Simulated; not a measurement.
**Photoemission of amorphous Se**

How wide do site differences make the core lines of amorphous Se?

Program: an electronic-structure code. Level of theory: DFT, LDA, plane-wave PAW, scalar-relativistic; PAW set soft_1. Results are calculated unless marked as measured.

### 1. Starting point

The cell holds 36 atoms: 36 Se. Cell: a = 10.316 Å, b = 10.316 Å, c = 10.316 Å, α = 90.0°, β = 90.0°, γ = 90.0°. How the cell was made: glass; density 4.3 g/cm³; hottest run set to 1200 K; random start, relaxed, three short dynamics runs, relaxed.

### 2. Relaxation

Random starting positions are first pushed apart, with loose settings.

The input, input.yaml:

```yaml
crystal:
  lattice:
    - [10.3162132377, 0.0, 0.0]
    - [0.0, 10.3162132377, 0.0]
    - [0.0, 0.0, 10.3162132377]
  atoms:
    - { symbol: Se, position: [0.0856491671, 0.2368105066, 0.8012744652] }
    - { symbol: Se, position: [0.5821620361, 0.0941286422, 0.4331269402] }
    - { symbol: Se, position: [0.4790512981, 0.1597389146, 0.7345771514] }
    - { symbol: Se, position: [0.1136720199, 0.3912281905, 0.5167401826] }
    - { symbol: Se, position: [0.4306280204, 0.5867985714, 0.7378377873] }
    - { symbol: Se, position: [0.9562672548, 0.2842011637, 0.6485472071] }
    - { symbol: Se, position: [0.6962159967, 0.292720749, 0.0014900835] }
    - { symbol: Se, position: [0.9734602748, 0.298401223, 0.313986002] }
    - { symbol: Se, position: [0.8917110704, 0.5851629399, 0.4713096652] }
    - { symbol: Se, position: [0.7732770096, 0.0303460077, 0.7069650957] }
    - { symbol: Se, position: [0.2981630907, 0.7417566801, 0.7221648081] }
    - { symbol: Se, position: [0.6827989079, 0.8200757502, 0.4285729043] }
    - { symbol: Se, position: [0.7587054612, 0.8784801847, 0.1023199219] }
    - { symbol: Se, position: [0.1463345698, 0.6984263449, 0.291978616] }
    - { symbol: Se, position: [0.3996562211, 0.6129094919, 0.1966392398] }
    - { symbol: Se, position: [0.5669778745, 0.9210796773, 0.2057750482] }
    - { symbol: Se, position: [0.8509011246, 0.1689873113, 0.9643577209] }
    - { symbol: Se, position: [0.6236927281, 0.606883788, 0.9705587631] }
    - { symbol: Se, position: [0.3692863061, 0.0848947722, 0.1935275815] }
    - { symbol: Se, position: [0.2138669907, 0.8586419322, 0.1267549797] }
    - { symbol: Se, position: [0.2967577684, 0.4928469789, 0.8494604112] }
    - { symbol: Se, position: [0.6798841672, 0.3682818351, 0.5897002868] }
    - { symbol: Se, position: [0.392970444, 0.3488515772, 0.3480197354] }
    - { symbol: Se, position: [0.921427462, 0.5629220649, 0.7439102074] }
    - { symbol: Se, position: [0.9471406632, 0.8421153871, 0.7440063436] }
    - { symbol: Se, position: [0.6653466802, 0.3328566878, 0.1972187683] }
    - { symbol: Se, position: [0.1739113494, 0.7678302622, 0.9376310347] }
    - { symbol: Se, position: [0.8727650626, 0.564917845, 0.9648155496] }
    - { symbol: Se, position: [0.6861509613, 0.5609786443, 0.6637430302] }
    - { symbol: Se, position: [0.5624684694, 0.666376925, 0.3239121955] }
    - { symbol: Se, position: [0.390948789, 0.3565715039, 0.7189069302] }
    - { symbol: Se, position: [0.0122625678, 0.810896425, 0.4341795995] }
    - { symbol: Se, position: [0.9224613396, 0.1875552963, 0.1483028148] }
    - { symbol: Se, position: [0.2364670108, 0.2660980474, 0.1983722051] }
    - { symbol: Se, position: [0.2097043096, 0.8779358314, 0.4639515154] }
    - { symbol: Se, position: [0.8078668119, 0.8020806151, 0.910750228] }
kpoints:
  mp_grid: { grid: [1, 1, 1] }
scf:
  occupations: { method: fermi_dirac, width: 0.1 }
  n_extra_bands: 24
hamiltonian:
  xc: lda
  pseudopotentials: { kind: paw, paw: { folder: soft_1 }, xc_functional: pbe }
output:
  forces: true
basis:
  ecutwfc: 320
relax:
  f_tol: 0.2
  max_steps: 25
```

Launch:

```console
$ dft run input.yaml --threads 8 --pin off --max-ram 23552MiB --backend cpu --events-out ev --progress --plain --runs-dir out
```

Numbers of over 12 decimals in the logs are rounded to 6 here.

The log of the run:

```text
Warning: basis.ecutwfc = 320 eV is below the records' recommended 420 eV, and the density's cutoff is lower with it unless basis.ecutrho_ratio is high enough to keep the records' density cutoff: compare with a run at a higher cutoff
scf.n_extra_bands = 24 over 288 filled bands (N_el = 576.0): the run solves 312 bands
Engine: dft, aarch64-unknown-linux-gnu
Pseudopotentials: kind: paw
Pseudopotential: Se, paw, valence charge 16, recommended cutoff 420 eV (normal), soft_1/Se.paw
Functional definition: SPW92
  exchange = slater_x
  correlation = pw_c
Crystal: 36 atoms, lattice volume = 1097.895 Å³
Basis set: ecut = 320 eV, 14243 PW (Γ)
Bands: 312, of which v1, the nominal top of the filled ones, is band 288 counted from 1 (287 counted from 0)
Symmetry: 1 space group operations
Space group: P1 (ITA 1), of the structure as read, at distance tolerance 1.0e-4 Å
k-points: 1
Non-local potential: Se, projectors of the file, l = 0: 2, l = 1: 2, l = 2: 3, l = 3: 1
PAW form: soft (Blöchl's): semilocal exchange-correlation on the pseudo side does not see the compensation charge
PAW frozen core: Se, regenerated for the run's functional, and the local potential with it (the file was generated under x = pbe(κ = 0.804, μ = 0.219515), c = pbe(β = 0.066725))
PAW one-centre angular grid: Se, 590 points (default); XC on 64 Gauss nodes
Initial density: superposition of atomic densities (chi_scale 0.1, normalization cell)
Initial wavefunctions: pseudopotential atomic-orbital guess
Functional: x = slater, c = lda
SCF iter   1: F=—  HF=-193772.869370 eV  |F-HF|=—  |Δ(HF+E_count)|=         —  Δρ=2.48e-2  dr2=1.59e1  ethr=3.10e-3  ⟨swp⟩=6.0  Hψ=1182  notcnv=0
preconditioner: auto → LDOS  [metal: Δε(μ)=0.093 eV  Ē_g=7.772 eV  σ=0.100 eV  W_gap=0.22  n_scr=256 (ndim 8)  ℏωp=16.4 eV  f_vac=0.203  D(μ)=18.48/eV (n_scr^D=92)  β→1.0]
SCF iter   2: F=—  HF=-193771.369396 eV  |F-HF|=—  |Δ(HF+E_count)|=    1.50e0  Δρ=1.59e-2  dr2=1.07e1  ethr=2.76e-3  ⟨swp⟩=3.0  Hψ=497  notcnv=0
SCF iter   3: F=—  HF=-193770.275463 eV  |F-HF|=—  |Δ(HF+E_count)|=    1.09e0  Δρ=3.18e-3  dr2=3.43e-1  ethr=1.85e-3  ⟨swp⟩=2.0  Hψ=408  notcnv=0
SCF iter   4: F=—  HF=-193770.226682 eV  |F-HF|=—  |Δ(HF+E_count)|=   4.88e-2  Δρ=9.24e-4  dr2=2.51e-2  ethr=5.96e-5  ⟨swp⟩=2.0  Hψ=484  notcnv=0
SCF iter   5: F=—  HF=-193770.223795 eV  |F-HF|=—  |Δ(HF+E_count)|=   2.89e-3  Δρ=4.49e-4  dr2=6.17e-3  ethr=4.36e-6  ⟨swp⟩=2.0  Hψ=564  notcnv=0
SCF iter   6: F=—  HF=-193770.222903 eV  |F-HF|=—  |Δ(HF+E_count)|=   8.92e-4  Δρ=1.99e-4  dr2=1.36e-3  ethr=1.07e-6  ⟨swp⟩=2.0  Hψ=420  notcnv=0
SCF iter   7: F=—  HF=-193770.222733 eV  |F-HF|=—  |Δ(HF+E_count)|=   1.70e-4  Δρ=9.73e-5  dr2=3.26e-4  ethr=2.35e-7  ⟨swp⟩=2.0  Hψ=420  notcnv=0
[...]
relax step   5: F+E_penalty+E_count = -193782.92074016 eV  Δ(F+E_penalty+E_count) = -1.284e0 eV  max|allowed force component| = 7.833e-1 eV/Å  Δτ_max = 0.1947 Å  (6 SCF iters, dr2 threshold 1.00e-4 eV, accepted)
relax step  10: F+E_penalty+E_count = -193786.96264731 eV  Δ(F+E_penalty+E_count) = -6.894e-1 eV  max|allowed force component| = 4.173e-1 eV/Å  Δτ_max = 0.1982 Å  (6 SCF iters, dr2 threshold 1.00e-4 eV, accepted)
relax step  15: F+E_penalty+E_count = -193788.55166294 eV  Δ(F+E_penalty+E_count) = -1.800e-1 eV  max|allowed force component| = 3.977e-1 eV/Å  Δτ_max = 0.1918 Å  (6 SCF iters, dr2 threshold 1.00e-4 eV, accepted)
relax step  20: F+E_penalty+E_count = -193789.32487102 eV  Δ(F+E_penalty+E_count) = -2.139e-1 eV  max|allowed force component| = 2.634e-1 eV/Å  Δτ_max = 0.1951 Å  (6 SCF iters, dr2 threshold 1.00e-4 eV, accepted)
relax step  25: F+E_penalty+E_count = -193790.03773110 eV  Δ(F+E_penalty+E_count) = -1.275e-1 eV  max|allowed force component| = 2.297e-1 eV/Å  Δτ_max = 0.1951 Å  (9 SCF iters, accepted)
Step failed. What follows is not a result of the run: it is the report of the last solve that finished, which converged after 9 SCF iterations.
Free energy (F): -193790.037731 eV
Harris-Foulkes:  -193790.037731 eV  (|F-HF|=3.91e-8)
Internal energy: -193789.855698 eV  (E = F + TS)
E sigma→0 (E₀):  -193789.946715 eV
Entropy (-TS):   -0.182033 eV (-5.056 meV/atom)
Fermi energy:    5.128169 eV
--- Per-component energies (eV) ---
  E_band       = -15906.096754
  E_kinetic    = 3953.735761
  E_local      = -112317.093987  (includes V_loc(G=0)·N_el)
  E_nonlocal   = -12560.756621
  E_hartree    = 57654.081620
  E_xc         = -3020.900050
  E_vxc        = -3219.716008  (∫ρ·V_xc dr)
  E_paw        = -73682.604542  (= ΣΔE_a)
  E_vpaw       = -7070.556501  (= ΣTr[D̂ρ^β])
  E_aug_tail   = 0.122767  (compensation charges beyond the density's cutoff)
  E_ewald      = -53896.265603
  E_core_change = 79.824956  (= ΣΔE_core)
  E_smearing   = -0.182033  (= −TS)
  E_closure    = 0.000000  (closes the sum)
  Σ components = -193790.037731   (vs F -193790.037731, Δ=0.00e0)
--- Forces (eV/Å), atoms counted from 1 ---
  atom   1  Se     0.17521370    -0.01279492    -0.02879317
  atom   2  Se     0.20745035    -0.03139546     0.06881386
  atom   3  Se    -0.02992043    -0.05476964     0.02839222
  atom   4  Se    -0.02608947    -0.03037627     0.10829593
  atom   5  Se     0.01938015    -0.03314672    -0.01866627
  atom   6  Se    -0.04800947    -0.02422396     0.03773225
  atom   7  Se    -0.09108774    -0.02256846     0.17841109
  atom   8  Se     0.01991958    -0.03612427    -0.03539954
[...]
atom  33  Se    -0.03353595    -0.00953657    -0.03770347
  atom  34  Se     0.03021524     0.02131996    -0.03246142
  atom  35  Se    -0.02132473    -0.04046569     0.00454759
  atom  36  Se    -0.01646867    -0.02818155    -0.01942148
  max |Σ_I F_I| component: 1.57e-5 eV/Å
End of that report.
Error: geometry relaxation did not converge after 25 steps: max|allowed force component| = 2.30e-1 eV/Å (threshold 2.0e-1). Raise `relax.max_steps` over both its present limit and 25, loosen `relax.f_tol`, or start from a geometry closer to equilibrium. Where this run's directory can be resumed (`checkpoint.write`), a resume goes on for up to `relax.max_steps` more
```

The job ended after 65 s (8 threads of Arm Neoverse V1, shared host; peak memory 0.95 GiB).

The run stopped before the relaxation met all its tests.

The program's message: “Error: geometry relaxation did not converge after 25 steps: max|allowed force component| = 2.30e-1 eV/Å (threshold 2.0e-1). Raise `relax.max_steps` over both its present limit and 25, loosen `relax.f_ …”

(Part 1 of 8 ends here.)

[Logs are printed without paths, hosts, clocks, repeated set-up lines and the standing remarks that a program may print on its own settings, such as how far it seeks lower states.]

[Hosts, paths, dates, database ids (printed as entryN), source tags and the programs' standing remarks are cut or masked in the printed files.]

[Maps of the electrostatic potential energy from the program leave out the sawtooth potential of an applied field or a dipole correction, so their vacuum need not be flat; work functions include it.]
